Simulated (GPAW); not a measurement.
# Alpha-In2Se3 ferroelectric layer monolayer: simulated STM images, part 2 of 2

What would a tunnelling microscope show on alpha-In2Se3 ferroelectric layer monolayer?

GPAW 26.7.0; GPAW, PAW setups; layer in a repeated cell with vacuum, relaxation of atoms and in-plane cell (the session's first sound run).

So far. Step 2 (Relaxation): The relaxation lowered the energy of the cell by 0.121 eV (energies extrapolated to zero smearing; the optimiser's log prints free energies). The largest force left on a free atom is 0.0092 eV/Å.

## (3) The slab's potential (continued)

Level of this step: GPAW, PAW setups; slab in vacuum (GPAW).

Local density of states summed over the bias window over a1 and a2. Sample bias -1 V, constant height 4.0 Å over the top atom.

Values in units of 1e-6 arbitrary, 12 rows by 16 columns, each cell a mean:
```
4.7 4.5 4.0 3.5 2.8 2.4 2.0 1.8 1.9 2.1 2.5 3.0 3.7 4.2 4.6 4.8
4.2 3.8 3.4 2.9 2.3 2.0 1.8 1.8 1.9 2.2 2.6 3.1 3.7 4.1 4.3 4.4
3.5 3.1 2.7 2.3 1.9 1.7 1.6 1.7 1.9 2.2 2.6 3.0 3.4 3.7 3.8 3.7
2.6 2.4 2.1 1.8 1.7 1.6 1.6 1.7 1.9 2.2 2.4 2.7 2.9 3.0 3.0 2.9
2.1 2.0 1.8 1.7 1.6 1.6 1.7 1.7 1.9 2.0 2.2 2.3 2.4 2.4 2.4 2.3
1.9 1.8 1.8 1.8 1.8 1.8 1.8 1.8 1.8 1.9 1.9 1.9 2.0 2.0 1.9 1.9
2.0 2.1 2.2 2.2 2.2 2.2 2.1 2.0 1.8 1.7 1.7 1.6 1.6 1.7 1.8 1.9
2.5 2.7 2.8 2.8 2.7 2.5 2.3 2.1 1.8 1.6 1.5 1.5 1.6 1.8 2.0 2.2
3.2 3.4 3.5 3.4 3.2 2.8 2.5 2.1 1.8 1.6 1.6 1.6 1.8 2.1 2.4 2.8
4.0 4.2 4.1 3.9 3.5 3.0 2.6 2.2 1.8 1.7 1.7 1.9 2.3 2.7 3.2 3.6
4.6 4.7 4.5 4.1 3.5 3.0 2.5 2.1 1.8 1.8 2.0 2.3 2.8 3.3 3.9 4.3
4.9 4.8 4.5 4.0 3.3 2.8 2.3 2.0 1.8 1.9 2.2 2.7 3.3 3.9 4.4 4.8
```
Columns: a1 from 0 to 0.95; rows upwards: a2 from 0 to 0.95.

Tip height over the top atom over a1 and a2. Sample bias 1.5 V, constant current at the mean current 4.0 Å over the top atom.

Ten even steps from '_' (3.93 Å) to '@' (4.09 Å):
```
@@@@%%##**++==--::....::--==++**##%%@@@@
@@%%##**++==--::::..::::--==++**##%%@@@@
%%##**++====--::....::--====++**##%%%%%%
##**++====--::......::--====++**########
**++====--::........::--====++**********
====----::..........::----====++++++++++
----::::............::::----============
::::::..............::::::::----------::
........................::::::::::::::::
....::::::::::::::......................
..::::--------::::......____________....
::----======----::::..______________..::
--============--::::..____________..::::
==++++++++++====--::..__________..::--==
************++==--::..________..::--==++
##########**++==--::..______..::--==++**
%%%%%%%%##**++==--::..____..::--==++**##
@@@@@@%%##**++==--::......::--==++**##%%
@@@@@@%%##**++==::::....::::==++**##%%@@
@@@@@@%%##**==--::......::--==**##%%@@@@
```
Columns: a1 from 0 to 0.95; rows upwards: a2 from 0 to 0.95.

Local density of states summed over the bias window over a1 and a2. Sample bias 1.5 V, constant height 4.0 Å over the top atom.

Ten even steps from '_' (2.20 × 1e-6 arbitrary) to '@' (3.22 × 1e-6 arbitrary):
```
@@@@%%##**==--::........::--==**##%%@@@@
%%%%##**++==--::......::--==++**##%%%%@@
####**++==--::........::--==++**####%%%%
****++==--::..........::--==++****######
++====--::....____....::--====++++++++++
==----::....______....::----============
::::::....________....::::::------------
..........______..........::::::::::::::
........................................
........................______________..
....::::::::::::......________________..
..::----------::....__________________..
::--========--::::..________________..::
====++++++====--::..______________..::--
++********++==--::..____________..::--==
**######**++==--::..__________..::--==++
##%%%%####++==--::..________..::--==++##
%%@@%%%%##++==--::..______..::--==++##%%
@@@@@@%%##++==--::........::--==++##%%@@
@@@@%%##**++==::..........::==++**##%%@@
```
Columns: a1 from 0 to 0.95; rows upwards: a2 from 0 to 0.95.

The layer is gapped, so the Fermi level lies somewhere inside the gap, set by smearing and numerics, and these work functions are no property of the material; the band edges below the vacuum level are. The potential is flat to 1.7e-4 eV/Å where it is read, so the vacuum is wide enough.

## (4) What came out

| Item | Value |
| --- | --- |
| work function, upper and lower face (Fermi level placed in the gap by the smearing) | 5.910 and 4.726 eV |
| ionisation energy from the upper face (highest filled level on the mesh) | 6.36 eV |
| electron affinity from the upper face (lowest empty Kohn-Sham level on the mesh) | 5.59 eV |
| dipole along the normal | -0.0946 e Å |
| corrugation at -2 V | 0.380 Å |
| corrugation at -1 V | 0.410 Å |
| corrugation at 1.5 V | 0.159 Å |

What this shows: The corrugation at constant current is largest at -1 V, where the tip height varies by 0.41 Å over the cell. Negative sample bias images filled states, positive bias empty ones. The two faces differ by 1.2 eV, the step that the slab's dipole makes (e p/(ε0 A) gives 1.2 eV), so the dipole layer is needed. The levels nearest the Fermi level on the mesh lie 0.776 eV apart, so the slab is gapped there: the smearing puts the Fermi level inside the gap, and from either face the ionisation energy is the work function plus 0.45 eV. Both are Kohn-Sham levels on the mesh, and semilocal gaps are too small, so the affinity tends to come out too large and the ionisation energy too small. The images are of Tersoff-Hamann type: an s-wave tip, no tip-sample forces, heights closer than in a microscope. The relaxation of atoms and cell ran in a fully periodic cell without the dipole layer, so the atoms of this polar layer felt a small spurious field. Biases count from a Fermi level whose place in the gap is arbitrary, so only their reach past the band edges has a meaning. The layer's cell and atoms come from the relaxation; spin-orbit coupling and temperature are left out.

Run times and hardware (GPAW, PBE, In2Se3, 5 atoms, k-mesh 9×9), all on 1 thread of Intel Xeon Platinum 8581C at 2.30GHz (Emerald Rapids), shared host:

| run | cutoff | wall time |
| --- | --- | --- |
| relaxation | 600 eV | 13 min |
| whole script | 400 eV | 1.7 min |

[Logs are printed without paths, hosts, clocks, repeated set-up lines and the standing remarks that a program may print on its own settings, such as how far it seeks lower states.]

[Hosts, paths, dates, database ids (printed as entryN), source tags and the programs' standing remarks are cut or masked in the printed files.]
